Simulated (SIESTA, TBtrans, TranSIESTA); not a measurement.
# Transport through 7 atomic layers of InP(001), P-terminated, between Au(100) leads (relaxed at zero bias, lead layers held), part 2 of 4

Aim: how much does the transmission of 7 atomic layers of InP(001), P-terminated, between Au(100) leads (relaxed at zero bias, lead layers held) hang on the level of theory, and what does each level cost? The current runs along the third cell vector; the first and last atoms are layers of the leads.

SIESTA 5.4.2, TranSIESTA 5.4.2 and TBtrans 5.4.2; PBE, numerical atomic orbitals (DZP), PseudoDojo norm-conserving files converted to PSML; other levels are named step by step (the session's first sound run).

So far. Step 2 (Relaxation with the leads held): The path lists 8 of the run's 9 geometries; the energy of the last one is missing from the table. From the first geometry to the last the energy changes by -0.428 eV. Step 3 (The electrode): SIESTA lists orbital radii in bohr. The longest on the lead's atoms, 6.13 bohr, is 3.24 Å, so two such orbitals overlap up to 6.49 Å; the nearest atoms of layers two apart are 10.63 Å apart.

### 4. The junction at zero bias

This step: PBE, numerical atomic orbitals (DZP), PseudoDojo norm-conserving files converted to PSML; open system by non-equilibrium Green functions (TranSIESTA 5.4.2).

System of this step: 7 atomic layers of InP(001), P-terminated, between Au(100) leads as built, then relaxed. The cell holds 33 atoms: 26 Au, 4 P and 3 In. Its edges and angles: a = 4.170 Å, b = 4.170 Å, c = 36.840 Å, α = 90.0°, β = 90.0°, γ = 90.0°. Regions: left electrode layer, 8 atoms (8 Au); scattering region, 17 atoms (10 Au, 4 P and 3 In); right electrode layer, 8 atoms (8 Au). The structure's axis is c.

Now the junction itself. A periodic cycle gives a start, then the density is found from Green functions with open boundaries, summed on a complex contour that starts below the deepest valence shell.

DEV.fdf reads:

```
SystemLabel DEV
NumberOfAtoms 33
NumberOfSpecies 3
%block ChemicalSpeciesLabel
  1 79 Au
  2 15 P
  3 49 In
%endblock ChemicalSpeciesLabel
LatticeConstant 1.0 Ang
%block LatticeVectors
  4.170000 0.000000 0.000000
  0.000000 4.170000 0.000000
  0.000000 0.000000 36.839591
%endblock LatticeVectors
AtomicCoordinatesFormat Ang
%block AtomicCoordinatesAndAtomicSpecies
  0.000000 0.000000 1.042500 1
  2.085000 2.085000 1.042500 1
  2.085000 0.000000 3.127500 1
  0.000000 2.085000 3.127500 1
  0.000000 0.000000 5.212500 1
  2.085000 2.085000 5.212500 1
  2.085000 0.000000 7.297500 1
  0.000000 2.085000 7.297500 1
  -0.000000 0.000000 9.311403 1
  2.085000 2.085000 9.301839 1
  2.085000 0.000000 11.225541 1
  0.000000 2.085000 11.557157 1
  -0.000000 0.000000 12.899249 2
  2.085000 -0.000000 14.437961 3
  2.085000 2.085000 15.905772 2
  0.000000 2.085000 17.377330 3
  0.000000 -0.000000 18.848939 2
  2.085000 0.000000 20.317420 3
  2.085000 2.085000 21.859043 2
  2.085000 -0.000000 23.540059 1
  -0.000000 2.085000 23.205495 1
  0.000000 -0.000000 25.476855 1
  2.085000 2.085000 25.468708 1
  2.085000 -0.000000 27.501664 1
  0.000000 2.085000 27.511521 1
  0.000000 0.000000 29.542091 1
  2.085000 2.085000 29.542091 1
  2.085000 0.000000 31.627091 1
  0.000000 2.085000 31.627091 1
  0.000000 0.000000 33.712091 1
  2.085000 2.085000 33.712091 1
  2.085000 0.000000 35.797091 1
  0.000000 2.085000 35.797091 1
%endblock AtomicCoordinatesAndAtomicSpecies
XC.Functional GGA
XC.Authors PBE
PAO.BasisSize DZP
PAO.EnergyShift 0.01 Ry
PAO.SplitNorm 0.15
Mesh.Cutoff 300 Ry
ElectronicTemperature 300 K
Spin non-polarized
MaxSCFIterations 200
SCF.MustConverge true
SCF.DM.Tolerance 0.002
SCF.H.Tolerance 0.03 eV
TS.SCF.DM.Tolerance 0.0001
TS.SCF.H.Tolerance 2.205e-04 Ry
SCF.Mixer.Method Pulay
SCF.Mixer.Weight 0.05
SCF.Mixer.History 10
WriteMullikenPop 1
%block kgrid.MonkhorstPack
  6 0 0 0.0
  0 6 0 0.0
  0 0 2 0.0
%endblock kgrid.MonkhorstPack
%block TS.Elecs
  Left
  Right
%endblock TS.Elecs
%block TS.Elec.Left
  HS ELEC.TSHS
  DM-init bulk
  chemical-potential Left
  semi-inf-direction -A3
  electrode-position 1
  bulk true
  Eta 0.0001 eV
  Out-of-core true
  tbt.Out-of-core false
%endblock TS.Elec.Left
%block TS.Elec.Right
  HS ELEC.TSHS
  DM-init bulk
  chemical-potential Right
  semi-inf-direction +A3
  electrode-position end -1
  bulk true
  Eta 0.0001 eV
  Out-of-core true
  tbt.Out-of-core false
%endblock TS.Elec.Right
%block TS.ChemPots
  Left
  Right
%endblock TS.ChemPots
%block TS.ChemPot.Left
  mu V/2
  contour.eq
    begin
      C-Left
      T-Left
    end
%endblock TS.ChemPot.Left
%block TS.Contour.C-Left
  part circle
  from -130.0 eV + V/2 to -10 kT + V/2
  points 40
  method g-legendre
%endblock TS.Contour.C-Left
%block TS.Contour.T-Left
  part tail
  from prev to inf
  points 10
  method g-fermi
%endblock TS.Contour.T-Left
%block TS.ChemPot.Right
  mu -V/2
  contour.eq
    begin
      C-Right
      T-Right
    end
%endblock TS.ChemPot.Right
%block TS.Contour.C-Right
  part circle
  from -130.0 eV - V/2 to -10 kT - V/2
  points 40
  method g-legendre
%endblock TS.Contour.C-Right
%block TS.Contour.T-Right
  part tail
  from prev to inf
  points 10
  method g-fermi
%endblock TS.Contour.T-Right
TS.Elecs.Neglect.Principal true
TS.Contours.Eq.Pole 2.5 eV
%block TS.Contours.nEq
  neq
%endblock TS.Contours.nEq
%block TS.Contour.nEq.neq
  part line
  from -|V|/2 - 5 kT to |V|/2 + 5 kT
  delta 0.02 eV
  method mid-rule
%endblock TS.Contour.nEq.neq
Diag.ParallelOverK true
SaveElectrostaticPotential true
DM.UseSaveDM true
SolutionMethod transiesta
TS.Voltage 0 eV
TS.SCF.dQ.Converge false
TS.Contours.nEq.Eta 0.005 eV
```

Started as:

```bash
OMP_NUM_THREADS=1 mpirun -n 4 siesta DEV.fdf > dzp.scf0.out
```

The log of the run:

```text
[set-up: chosen lines alone; mixer, timer, moment and ruler lines and repeats of a warning are left out throughout]
                           *  WELCOME TO SIESTA  *
reinit: Reading from file DEV.fdf
reinit: System Label: DEV
Semicore shell(s) with  8 electrons included in the valence for Au
Semicore shell(s) with 10 electrons included in the valence for In
# WARNING: This information might be incomplete!
siesta: System type = bulk
initatomlists: Number of atoms, orbitals, and projectors:     33   600   776
redata: Spin configuration                          = none
redata: Mesh Cutoff                                 =   300.0000 Ry
redata: Max. number of SCF Iter                     =      200
Total number of electrons:   553.000000
siesta: k-grid: Number of k-points = 46
Electrode: Left has very few k-points in the semi-infinite direction, at least 20 is recommended.
ts: Voltage                                         =    0.0000 Volts
ts: Electronic temperature                          =  300.000000 K
ts: Solution method                                 =    BTD
ts:           >> Electrodes <<
ts: >> Left
ts:   Semi-infinite direction for electrode         = negative wrt. E3
ts:   Chemical shift                                =    0.000000 eV
ts:   Electronic temperature                        =  300.000000 K
ts:   Bulk H, S in electrode region                 =    T
ts: >> Right
ts:   Semi-infinite direction for electrode         = positive wrt. E3
ts:   Chemical shift                                =    0.000000 eV
ts:   Electronic temperature                        =  300.000000 K
ts:   Bulk H, S in electrode region                 =    T
ts:            >> Residual contour <<
ts:    Number of poles                              =   16
ts:          >> Equilibrium contour <<
 Left principal cell is perfect!
 Right principal cell is perfect!
Attempting to read DM, EDM from TSDE file... Failed...
Attempting to read DM from file... Failed...
transiesta: Initialization run using siesta
InitMesh: MESH = 48 x 48 x 384 = 884736
InitMesh: Mesh cutoff (required, used) =   300.000   300.286 Ry
[...]
iscf     Eharris(eV)        E_KS(eV)     FreeEng(eV)     dDmax    Ef(eV) dHmax(eV)
   scf:    1  -106322.504077  -109430.149605  -109430.211195  1.740233 -0.162205437.129394
   scf:    2    -3619.777979   -78906.093625   -78906.129342 15.556930  9.444558**********
   scf:    3  -114944.688958  -110704.462291  -110704.498864 15.622267  0.162980169.472961
   scf:    4  -110956.137582  -110926.725266  -110926.749715  0.374589  0.123821 38.005369
   scf:    5  -110927.946383  -110933.324465  -110933.350014  0.085533  0.079185 32.749015
   scf:    6  -110943.274053  -110940.058220  -110940.082723  0.108279 -0.041923 41.839194
   scf:    7  -111001.015355  -110976.960869  -110976.981843  0.394210 -1.380722 26.007798
   scf:    8  -110996.926000  -110988.355478  -110988.381247  0.157726 -1.721005 16.900798
   scf:    9  -110994.664457  -110992.210695  -110992.236736  0.106805 -1.918046  8.407030
   scf:   10  -110991.904204  -110993.064508  -110993.089576  0.089371 -2.234618  8.227344
   scf:   11  -110993.708108  -110993.458424  -110993.483574  0.022797 -2.246971  4.276483
   scf:   12  -110993.627241  -110993.614706  -110993.639210  0.011077 -2.222970  0.649670
   scf:   13  -110993.613388  -110993.618739  -110993.643103  0.009246 -2.225286  1.047408
   scf:   14  -110993.581146  -110993.619683  -110993.644433  0.011581 -2.246888  1.074067
   scf:   15  -110993.635725  -110993.633019  -110993.657637  0.007367 -2.245169  0.177562
   scf:   16  -110993.634269  -110993.634715  -110993.659351  0.003520 -2.247690  0.405920
   scf:   17  -110993.636817  -110993.636146  -110993.660915  0.002357 -2.254165  0.100505
   scf:   18  -110993.636314  -110993.636252  -110993.661053  0.000538 -2.255519  0.024251
SCF Convergence by DM+H criterion
max |DM_out - DM_in|         :     0.0005377040
max |H_out - H_in|      (eV) :     0.0242509364
SCF cycle converged after 18 iterations
[...]
*  WELCOME TO TRANSIESTA  *
[...]
transiesta: Initializing bulk DM in electrodes.
[...]
transiesta: Charge distribution, target =    553.00000
Total charge                  [Q]  :    553.01560
Device                        [D]  :    247.86194
Left                          [E1] :   150.85302
Left                 / device [C1] :     1.14782
Right                         [E2] :   150.85302
Right                / device [C2] :     1.15282
Other                         [O]  :      1.14698
Excess charge                [dQ]  :  1.55998E-02
ts-q:         D        E1        C1        E2        C2         dQ
ts-q:   248.389   150.853     1.494   150.853     1.438  0.117E+01
[...]
iscf     Eharris(eV)        E_KS(eV)     FreeEng(eV)     dDmax    Ef(eV) dHmax(eV)
ts-scf:    1  -130551.113311  -130547.942800  -130547.942800  0.242464 -2.255519 11.723281
ts-q:   248.001   150.853     1.152   150.853     1.268  0.274E+00
ts-scf:    2  -130511.287059  -130534.612144  -130534.612144  0.354191 -2.255519 18.538564
ts-q:   247.482   150.853     1.257   150.853     1.097 -0.311E+00
[... further lines left out ...]
ts-q:   247.834   150.853     1.191   150.853     1.189  0.667E-01
ts-scf:    6  -130536.853338  -130538.906595  -130538.906595  0.021500 -2.255519  0.829323
ts-q:   247.848   150.853     1.198   150.853     1.190  0.885E-01
ts-scf:    7  -130539.547193  -130539.237499  -130539.237499  0.012833 -2.255519  0.312459
ts-q:   247.838   150.853     1.126   150.853     1.142 -0.409E-01
ts-scf:    8  -130534.992406  -130537.156482  -130537.156482  0.023417 -2.255519  1.370815
ts-q:   247.861   150.853     1.185   150.853     1.181  0.798E-01
ts-scf:    9  -130540.901559  -130539.064914  -130539.064914  0.023505 -2.255519  0.254521
ts-q:   247.826   150.853     1.112   150.853     1.133 -0.765E-01
ts-scf:   10  -130534.605405  -130536.897263  -130536.897263  0.030731 -2.255519  1.831364
ts-q:   247.819   150.853     1.095   150.853     1.122 -0.111E+00
ts-scf:   11  -130535.794216  -130536.348335  -130536.348335  0.005628 -2.255519  2.292853
ts-q:   247.840   150.853     1.168   150.853     1.173  0.340E-01
ts-scf:   12  -130541.528628  -130538.987092  -130538.987092  0.022624 -2.255519  0.409450
ts-q:   247.855   150.853     1.185   150.853     1.178  0.706E-01
ts-scf:   13  -130539.829862  -130539.410972  -130539.410972  0.008022 -2.255519  0.255650
ts-q:   247.848   150.853     1.177   150.853     1.175  0.539E-01
ts-scf:   14  -130539.080937  -130539.247448  -130539.247448  0.004131 -2.255519  0.073436
ts-q:   247.848   150.853     1.178   150.853     1.176  0.550E-01
ts-scf:   15  -130539.280129  -130539.263764  -130539.263764  0.000258 -2.255519  0.041132
ts-q:   247.849   150.853     1.179   150.853     1.176  0.574E-01
ts-scf:   16  -130539.325516  -130539.294567  -130539.294567  0.000507 -2.255519  0.001830
ts-q:   247.849   150.853     1.179   150.853     1.176  0.573E-01
ts-scf:   17  -130539.292185  -130539.293379  -130539.293379  0.000049 -2.255519  0.001560
SCF Convergence by DM+H criterion
max |DM_out - DM_in|         :     0.0000487920
max |H_out - H_in|      (eV) :     0.0015597349
     Q(TS) - Q(dev)          :     0.0572956507
SCF cycle converged after 17 iterations
[...]
siesta: E_KS(eV) =          -110993.6691
[...]
Max    2.156979    constrained
[...]
Max    2.156979    constrained
[...]
transiesta: Charge distribution, target =    553.00000
Total charge                  [Q]  :    553.05730
Device                        [D]  :    247.84935
Left                          [E1] :   150.85302
Left                 / device [C1] :     1.17878
Right                         [E2] :   150.85302
Right                / device [C2] :     1.17615
Other                         [O]  :      1.14698
Excess charge                [dQ]  :  5.72957E-02
[...]
siesta: Final energy (eV):
siesta:  Band Struct. =  -17345.625344
siesta:       Kinetic =   33718.152366
siesta:       Hartree =  148658.472201
siesta:         Edftu =       0.000000
siesta:       Eso     =       0.000000
siesta:    Ext. field =       0.000000
siesta:         Exch. =  -19080.493352
siesta:         Corr. =   -1195.512530
siesta:     Bulk bias =       0.000000
siesta:   Exch.-corr. =  -20276.005882
siesta:  Ion-electron = -333977.204979
siesta:       Ion-ion =   60882.917179
siesta:       Ekinion =       0.000000
siesta: D3 dispersion =       0.000000
siesta:         Total = -110993.669115
ts:         E-dN  =       0.000000
ts:     Band Stru =   -7162.216206
ts:       Kinetic =   15251.463813
ts:      Ion-elec = -335056.140690
ts:         Total = -130539.293379
siesta:         Fermi =      -2.255519
[...]
WARNING: BASIS_ENTHALPY and BASIS_HARRIS_ENTHALPY files are deprecated. They will be removed in future releases.
[...]
Job completed
Job completed
```

It took 6.8 min on 4 MPI ranks of Arm Neoverse V2, shared host; peak memory 1.4 GiB.

Numbers from this step:

```
orbitals                         : 600
excess charge of the open region : 0.0573 e
```

The open region is not held to a fixed charge; it ends 0.057 electron over neutrality, which can shift levels.

### 5. T(E) at 0 V

This step: PBE, numerical atomic orbitals (DZP), PseudoDojo norm-conserving files converted to PSML; open system by non-equilibrium Green functions (TBtrans 5.4.2).

With the Hamiltonian fixed, the transmission follows on an energy grid along the real axis; no further self-consistency is needed.

TBT.fdf reads:

```
TS.Voltage 0 eV
%block TBT.k
  12 0 0 0.0
  0 12 0 0.0
  0 0 1 0.0
%endblock TBT.k
%block TBT.Contour.line
  from -0.62 eV to 0.62 eV
  delta 0.04 eV
  method mid-rule
%endblock TBT.Contour.line
TBT.T.Bulk true
TBT.DOS.Gf true
TBT.T.Eig 0
TBT.Elecs.Eta 0.0001 eV
%include DEV.fdf
```

Started as:

```bash
OMP_NUM_THREADS=1 mpirun -n 4 tbtrans TBT.fdf > dzp.tbt0.out
```

The log of the run:

```text
[set-up: chosen lines alone; mixer, timer, moment and ruler lines and repeats of a warning are left out throughout]
                           *  WELCOME TO TBtrans  *
reinit: Reading from file TBT.fdf
reinit: System Label: DEV
tbt: Number of transport k-points = 74
tbt: Electronic temperature (reference)             =  300.0000 K
tbt: No applied bias
tbt:           >> Electrodes <<
tbt: >> Left
tbt:   Chemical shift                               =    0.000000 eV
tbt:   Electronic temperature                       =  300.000000 K
tbt:   Electrode self-energy imaginary Eta          =  0.1000E-03 eV
tbt: >> Right
tbt:   Chemical shift                               =    0.000000 eV
tbt:   Electronic temperature                       =  300.000000 K
tbt:   Electrode self-energy imaginary Eta          =  0.1000E-03 eV
ts:              >> TBtrans contour <<
 Left principal cell is perfect!
 Right principal cell is perfect!
Region (17): [A]-device
  [ 9 -- 25 ]
  [ 1 -- 8 ]
  [ 9 -- 14 ]
  [ 26 -- 33 ]
  [ 19 -- 25 ]
Region (4): [TRI] device region
tbt: [memory] sum of electrode and sparse: 10.231 MB
tbt: Estimated file size of DEV.TBT.nc: 5.286 MB
[...]
Currents (ensure entire Fermi function window):
Left -> Right, V [V] / I [A]:  0.00000     V /  0.00000     A
Left -> Right, V [V] / P [W]:  0.00000     V /  0.00000     W
```

It took 3.8 min on 4 MPI ranks; peak memory 0.22 GiB.

Numbers from this step:

```
transmission at the Fermi level : 0.1220
open channels of the lead       : 1.923
conductance                     : 0.1199 G₀
conductance per area            : 5.34e13 S/m²
```

One spin. Table of transmission by energy, zero at the Fermi level:

```tsv
energy (eV)	transmission
-0.600	0.0904
-0.560	0.101
-0.480	0.104
-0.440	0.107
-0.360	0.121
-0.320	0.126
-0.240	0.130
-0.200	0.137
-0.160	0.119
-0.080	0.111
-0.040	0.112
0.000	0.122
0.040	0.126
0.080	0.123
0.160	0.139
0.200	0.151
0.240	0.153
0.320	0.174
0.360	0.173
0.440	0.177
0.480	0.180
0.560	0.195
0.600	0.204
```

At the mean Fermi level; k in fractions of b1, b2. Transmission by k, the first 40 of 74 rows:

```tsv
k1	k2	weight	t
-0.4167	0	0.01389	0.3914
-0.3333	0	0.01389	0.3296
-0.25	0	0.01389	0.2912
-0.1667	0	0.01389	0.36
-0.08333	0	0.01389	0.6586
0	0	0.006944	0.9629
0.5	0	0.006944	0.388
-0.4167	0.08333	0.01389	0.1401
-0.3333	0.08333	0.01389	0.08094
-0.25	0.08333	0.01389	0.2315
-0.1667	0.08333	0.01389	0.06899
-0.08333	0.08333	0.01389	0.3543
0	0.08333	0.01389	0.6689
0.08333	0.08333	0.01389	0.3543
0.1667	0.08333	0.01389	0.06899
0.25	0.08333	0.01389	0.2315
0.3333	0.08333	0.01389	0.08094
0.4167	0.08333	0.01389	0.1401
0.5	0.08333	0.01389	0.156
-0.4167	0.1667	0.01389	0.03703
-0.3333	0.1667	0.01389	0.04001
-0.25	0.1667	0.01389	0.02524
-0.1667	0.1667	0.01389	0.01853
-0.08333	0.1667	0.01389	0.07831
0	0.1667	0.01389	0.4262
0.08333	0.1667	0.01389	0.07831
0.1667	0.1667	0.01389	0.01853
0.25	0.1667	0.01389	0.02524
0.3333	0.1667	0.01389	0.04001
0.4167	0.1667	0.01389	0.03703
0.5	0.1667	0.01389	0.02914
-0.4167	0.25	0.01389	0.005227
-0.3333	0.25	0.01389	0.006049
-0.25	0.25	0.01389	0.004244
-0.1667	0.25	0.01389	0.02773
-0.08333	0.25	0.01389	0.2731
0	0.25	0.01389	0.2633
0.08333	0.25	0.01389	0.2731
0.1667	0.25	0.01389	0.02773
0.25	0.25	0.01389	0.004244
```

Mulliken DOS an atom, one spin over height of the atomic layer and energy from the Fermi level.

Values in states/eV, 22 rows by 12 columns, each cell a mean:
```
0.134 0.107 0.104 0.101 0.068 0.048 0.067 0.099 0.104 0.106 0.127 0.142
0.132 0.107 0.105 0.097 0.066 0.046 0.065 0.095 0.104 0.106 0.124 0.140
0.131 0.108 0.108 0.093 0.065 0.044 0.064 0.093 0.108 0.109 0.130 0.149
0.146 0.119 0.117 0.094 0.065 0.044 0.064 0.094 0.118 0.125 0.160 0.200
0.151 0.131 0.142 0.095 0.065 0.043 0.063 0.093 0.138 0.126 0.139 0.166
0.150 0.159 0.212 0.101 0.065 0.044 0.067 0.102 0.238 0.161 0.134 0.150
0.137 0.160 0.222 0.098 0.064 0.042 0.066 0.102 0.267 0.174 0.138 0.145
0.131 0.151 0.207 0.092 0.063 0.040 0.062 0.095 0.209 0.162 0.144 0.143
0.128 0.142 0.189 0.086 0.061 0.037 0.061 0.088 0.198 0.149 0.127 0.134
0.131 0.128 0.157 0.080 0.060 0.035 0.060 0.081 0.159 0.131 0.122 0.137
0.162 0.147 0.191 0.084 0.063 0.036 0.063 0.084 0.187 0.148 0.133 0.165
0.152 0.143 0.180 0.079 0.062 0.034 0.062 0.081 0.186 0.145 0.135 0.160
0.144 0.127 0.143 0.071 0.059 0.032 0.060 0.072 0.147 0.125 0.133 0.156
0.144 0.141 0.167 0.075 0.065 0.033 0.064 0.074 0.159 0.130 0.135 0.144
0.148 0.163 0.205 0.079 0.070 0.034 0.073 0.082 0.214 0.158 0.144 0.139
0.141 0.147 0.163 0.068 0.061 0.031 0.062 0.071 0.171 0.137 0.139 0.137
0.130 0.137 0.160 0.065 0.060 0.030 0.061 0.070 0.171 0.166 0.153 0.239
0.131 0.143 0.172 0.067 0.061 0.033 0.064 0.080 0.182 0.200 0.220 0.171
0.133 0.145 0.184 0.067 0.062 0.036 0.067 0.090 0.196 0.212 0.241 0.138
0.140 0.157 0.205 0.070 0.066 0.033 0.066 0.070 0.198 0.155 0.130 0.135
0.151 0.176 0.236 0.076 0.073 0.035 0.071 0.076 0.221 0.169 0.136 0.134
0.148 0.163 0.212 0.070 0.072 0.034 0.074 0.073 0.222 0.170 0.136 0.133
```
Columns: height of the atomic layer (Å) from 9.31 to 27.5 (not evenly spaced); rows upwards: energy from the Fermi level (eV) from -0.6 to 0.6.

One spin. Open channels of the lead against energy, zero at the Fermi level:

```tsv
energy (eV)	open channels of the lead
-0.600	1.70
-0.560	1.70
-0.520	1.76
-0.480	1.76
-0.440	1.78
-0.400	1.78
-0.360	1.78
-0.320	1.76
-0.280	1.81
-0.240	1.81
-0.200	1.81
-0.160	1.81
-0.120	1.87
-0.080	1.92
-0.040	1.92
0.000	1.92
0.040	1.92
0.080	1.87
0.120	1.87
0.160	1.92
0.200	1.92
0.240	1.92
0.280	1.92
0.320	1.98
0.360	1.98
0.400	1.98
0.440	1.98
0.480	1.92
0.520	1.92
0.560	1.98
0.600	1.98
```

One spin; device region. The density of states, device by energy, zero at the Fermi level; read off at these points:

energy (eV), density of states, device (states/eV) and a bar from the least value:
```
   -0.600       2.23 ############
   -0.560       2.32 ###############
   -0.520       2.32 ###############
   -0.480       2.13 ##########
   -0.440       2.07 ########
   -0.400       2.89 ##############################
   -0.360       2.21 ############
   -0.320       2.39 #################
   -0.280       2.00 ######
   -0.240       2.04 #######
   -0.200       2.33 ###############
   -0.160       2.10 #########
   -0.120       1.94 #####
   -0.080       1.95 #####
   -0.040       2.06 ########
    0.000       2.32 ###############
    0.040       2.16 ###########
    0.080       1.90 ####
    0.120       1.95 #####
    0.160       2.20 ############
    0.200       2.24 #############
    0.240       2.23 ############
    0.280       2.59 ######################
    0.320       2.22 ############
    0.360       2.07 ########
    0.400       2.04 #######
    0.440       2.14 ##########
    0.480       1.77 
    0.520       1.79 #
    0.560       1.81 #
    0.600       1.83 ##
```

The conductance is 0.120 G0. By hand: With G0 = 2e²/h = 77.48 µS, G = 0.120 × 77.48 µS = 9.29 µS, a resistance of 108 kΩ a cell. Per area that is a resistance of 0.0187 Ω µm², or 17.6 fΩ m² once the contact resistance of the lead's 1.916 channels (thermal mean) is taken off.

[end of part 2 of 4]

[Logs are printed without paths, hosts, clocks, repeated set-up lines and the standing remarks that a program may print on its own settings, such as how far it seeks lower states.]

[Hosts, paths, dates, database ids (printed as entryN), source tags and the programs' standing remarks are cut or masked in the printed files.]

[The hand estimate by Mott's formula is printed only where it lies within 25 % of the full integral.]
